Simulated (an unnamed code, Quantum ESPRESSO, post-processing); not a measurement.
# honeycomb InP, 1 layer in an electric field, part 2 of 2

How does honeycomb InP, 1 layer respond to a gate-like field without added charge?

Quantum ESPRESSO 7.5; plane-wave DFT, RPBE, GBRV ultrasoft pseudopotentials made under PBE; geometry and cross-check by the unnamed code with PAW datasets.

So far. Step 13 (Bands along a path: field -0.2 V/Å): Along this path the valence top lies at K and the conduction bottom at Γ. Step 14 (Valence density): The density integrates to 18.000 electrons, as the 18 of the input ask.

### 17. Polarisability from the dipole between 0 and 0.1 V/A

Numbers from this step:

- change of slope in the vacuum: 0.09998 eV/Å
- polarisability a cell: 3.952 Å³
- sheet polarisability 4πα/A: 3.220 Å

Change of the potential energy, second field less first against z:

z (Å), change of the potential energy, second field less first (eV) and a bar from the least value:
```
      0.0     -0.365 #######
      0.5     -0.672 
      1.0     -0.622 #
      1.5     -0.572 ##
      2.0     -0.522 ####
      2.5     -0.472 #####
      3.0     -0.422 ######
      3.5     -0.372 #######
      4.0     -0.322 ########
      4.5     -0.272 #########
      5.0     -0.222 ###########
      5.5     -0.173 ############
      6.0     -0.125 #############
      6.5     -0.080 ##############
      7.0     -0.041 ###############
      7.5     -0.015 ###############
      8.0     -0.005 ################
      8.5     -0.002 ################
      9.0      0.001 ################
      9.5      0.002 ################
     10.0      0.009 ################
     10.5      0.031 #################
     11.0      0.067 #################
     11.5      0.111 ##################
     12.0      0.158 ###################
     12.5      0.207 #####################
     13.0      0.256 ######################
     13.5      0.306 #######################
     14.0      0.356 ########################
     14.5      0.406 #########################
     15.0      0.456 ##########################
     15.5      0.506 ############################
     16.0      0.556 #############################
     16.5      0.606 ##############################
     17.0      0.571 #############################
```

### 18. Dipole against field

The dipole along the normal, dipole moment by applied field:

| applied field (V/Å) | dipole along the normal, dipole moment (e·Å) |
| --- | --- |
| -0.200 | 0.0352 |
| 0.000 | 0.0903 |
| 0.100 | 0.118 |
| 0.200 | 0.145 |

### 19. Cross-check with the unnamed code: field 0.1 V/Å

A second code with its own PAW datasets, on the same atoms.

Level of this step: plane-wave DFT, PBE, unnamed-code PAW (unnamed code).

File input.yaml:

```yaml
crystal:
  lattice:
    - [4.2203226228, 0.0, 0.0]
    - [-2.1101613114, 3.6549066035, 0.0]
    - [0.0, 0.0, 17.5]
  atoms:
    - { symbol: P, position: [0.6666666667, 0.3333333333, 0.4857751253] }
    - { symbol: In, position: [0.3333333333, 0.6666666667, 0.5142248747] }
kpoints:
  mp_grid: { grid: [6, 6, 1] }
hamiltonian:
  xc: pbe
scf:
  occupations: { method: fermi_dirac, width: 0.054 }
  convergence: { dr2_threshold: 1.0e-09 }
efield:
  axis: 3
  dipole_correction: true
  ramp_position: 0.97
  ramp_width: 0.04
  amplitude: 0.1
output:
  write_potential: true
  write_density: true
  volumetric_format: npy
```

Started as:

```
> dft run input.yaml --threads 2 --pin off --max-ram 4096MiB --backend cpu --events-out ev --progress --plain --runs-dir out
```

Wall time 2.1 s (2 threads of Arm Neoverse V1, shared host); peak memory 0.37 GiB.

This step gave:

```
free energy             : -6353.1385 eV
Fermi energy            : -2.398 eV
gap by band count       : 1.053 eV
dipole along the normal : 0.1126 e·Å
```

At 0.1 V/Å the unnamed code's dipole is 0.1126 e Å against 0.1178 from pw.x, under another functional.

### 20. Cross-check with the unnamed code: field -0.1 V/Å

input.yaml is the input of step 19 with these lines changed:

```diff
@@ -20,3 +20,3 @@
   ramp_width: 0.04
-  amplitude: 0.1
+  amplitude: -0.1
 output:
```

Run time: 2.2 s. Hardware: 2 threads; peak memory 0.37 GiB.

This step gave:

| Quantity | Value |
| --- | --- |
| free energy | -6353.1215 eV |
| Fermi energy | -2.432 eV |
| gap by band count | 1.059 eV |
| dipole along the normal | 0.05775 e·Å |

### 21. Dipole against field, the unnamed code

The dipole along the normal, dipole moment by applied field:

| applied field (V/Å) | dipole along the normal, dipole moment (e·Å) |
| --- | --- |
| -0.1000 | 0.0577 |
| 0.0000 | 0.0852 |
| 0.1000 | 0.113 |

### 22. SCF with pw.x, with smearing = mp and degauss = 0.05

A sensitivity test on the input.

Level of this step: plane-wave DFT, RPBE, GBRV ultrasoft pseudopotentials made under PBE (Quantum ESPRESSO 7.5). input_dft overrides the functional of the files.

File f1.w0.in:

```
&control
  prefix = 'f1.w0'
  outdir = './out'
  pseudo_dir = './pseudo'
  calculation = 'scf'
  tprnfor = .true.
  tefield = .true.
  dipfield = .true.
/
&system
  ibrav = 0
  nat = 2
  ntyp = 2
  ecutwfc = 40
  ecutrho = 200
  input_dft = 'rpbe'
  occupations = 'smearing'
  smearing = 'mp'
  degauss = 0.05
  edir = 3
  emaxpos = 0.97
  eopreg = 0.04
  eamp = 0.00194469
/
&electrons
  conv_thr = 1e-09
  mixing_beta = 0.4
  electron_maxstep = 120
  mixing_mode = 'plain'
/
ATOMIC_SPECIES
  P   30.9738  p_pbe_v1.5.uspp.F.UPF
  In  114.8180  in_pbe_v1.4.uspp.F.UPF
CELL_PARAMETERS angstrom
  4.22032262281796 0.00000000000000 -0.00000000000000
  -2.11016131140898 3.65490660352653 -0.00000000000000
  -0.00000000000000 -0.00000000000000 17.50000000000000
ATOMIC_POSITIONS crystal
  P   0.666666666667 0.333333333333 0.485775125302
  In  0.333333333333 0.666666666667 0.514224874698
K_POINTS automatic
  6 6 1 0 0 0
```

Started as:

```
> OMP_NUM_THREADS=1 mpirun -n 2 pw.x -nk 2 -in f1.w0.in > f1.w0.out
```

The changed values were drawn from a wide range, not chosen for quality; the comparison shows what they did here together.

Beside the run it was changed from:

| quantity | this run | unchanged run | difference |
| --- | --- | --- | --- |
| dipole along the normal (e·Å) | 0.1233 | 0.1178 | 0.0055 |
| free energy (eV) | -2028.144 | -2028.146 | 0.0021 |
| SCF iterations | 11 | 7 |  |

The free energy moves by +1 meV an atom.

This run starts from superposed atoms, the unchanged one from a saved density, so their iteration counts don't compare.

The free energy holds the smearing's entropy term, so it moves with degauss by construction.

The physical values in this table move by up to 4.7 %.

### 23. Ground state, with electron_maxstep = 5

One more run, with a changed input.

File f1.bad.in:

```
&control
  prefix = 'f1.bad'
  outdir = './out'
  pseudo_dir = './pseudo'
  calculation = 'scf'
  tprnfor = .true.
  tefield = .true.
  dipfield = .true.
/
&system
  ibrav = 0
  nat = 2
  ntyp = 2
  ecutwfc = 40
  ecutrho = 200
  input_dft = 'rpbe'
  occupations = 'smearing'
  smearing = 'fd'
  degauss = 0.004
  edir = 3
  emaxpos = 0.97
  eopreg = 0.04
  eamp = 0.00194469
/
&electrons
  conv_thr = 1e-09
  mixing_beta = 0.4
  electron_maxstep = 5
  mixing_mode = 'plain'
/
ATOMIC_SPECIES
  P   30.9738  p_pbe_v1.5.uspp.F.UPF
  In  114.8180  in_pbe_v1.4.uspp.F.UPF
CELL_PARAMETERS angstrom
  4.22032262281796 0.00000000000000 -0.00000000000000
  -2.11016131140898 3.65490660352653 -0.00000000000000
  -0.00000000000000 -0.00000000000000 17.50000000000000
ATOMIC_POSITIONS crystal
  P   0.666666666667 0.333333333333 0.485775125302
  In  0.333333333333 0.666666666667 0.514224874698
K_POINTS automatic
  6 6 1 0 0 0
```

Started as:

```
> OMP_NUM_THREADS=1 mpirun -n 2 pw.x -nk 2 -in f1.bad.in > f1.bad.out
```

The run ended without convergence. The estimated SCF accuracy went from 2.51 Ry in the first cycle kept to 0.000337 Ry at best and 0.000337 Ry in the last. The change made on purpose: too few SCF iterations.

More iterations help only where the error still falls; otherwise the mixing, the start or the set-up has to change.

### 24. The arithmetic

α = Δp/E = (0.11778 − (0.09034)) e Å / 0.1 V/Å = 0.2744 e Å²/V; times e/(4πε₀) = 14.40 V Å this is 3.951 Å³. With A = 15.425 Å², 4πα/A = 3.219 Å.

### 25. Summary of results

* polarisability along the normal, a cell: 3.95 Å³
* sheet polarisability 4πα/A: 3.22 Å
* dipole without a field: 0.0903 e·Å
* Kohn-Sham ionisation potential, upper face: 4.51 eV
* gap along the path at 0 V/Å: 1.14 eV
* gap along the path at 0.2 V/Å: 1.14 eV
* gap along the path at -0.2 V/Å: 1.15 eV

In words: The sheet answers a field with a polarisability of 3.95 Å³ a cell, or 4πα/A = 3.22 Å (RPBE, GBRV ultrasoft (made under PBE)). In pw.x the dipole follows the field linearly over the range tried. A perfect conductor 3.22 Å thick would screen alike; the outer atoms lie 0.50 Å apart. At 0.1 V/Å the sheet takes 0.322 eV off the potential drop. At 0.2 V/Å the gap along the path is unchanged within 0.01 eV. Quantum ESPRESSO and the unnamed code give 3.952 and 3.951 Å³ for the polarisability (pw.x from 0 and 0.1 V/Å, the unnamed code from ±0.1 V/Å, under PBE), which agree. The ions stay at their zero-field places, so this is the electrons' response alone. Semilocal gaps are too small, and in strong fields empty levels can belong to the vacuum. Spin-orbit coupling is left out; depending on the atoms that carry the levels of interest, it can split and shift them by tens to hundreds of meV.

[Logs are printed without paths, hosts, clocks, repeated set-up lines and the standing remarks that a program may print on its own settings, such as how far it seeks lower states.]

[Hosts, paths, dates, database ids (printed as entryN), source tags and the programs' standing remarks are cut or masked in the printed files.]

[Maps of the electrostatic potential energy from the unnamed code leave out the sawtooth potential of an applied field or a dipole correction, so their vacuum need not be flat; planar profiles and work functions include it.]
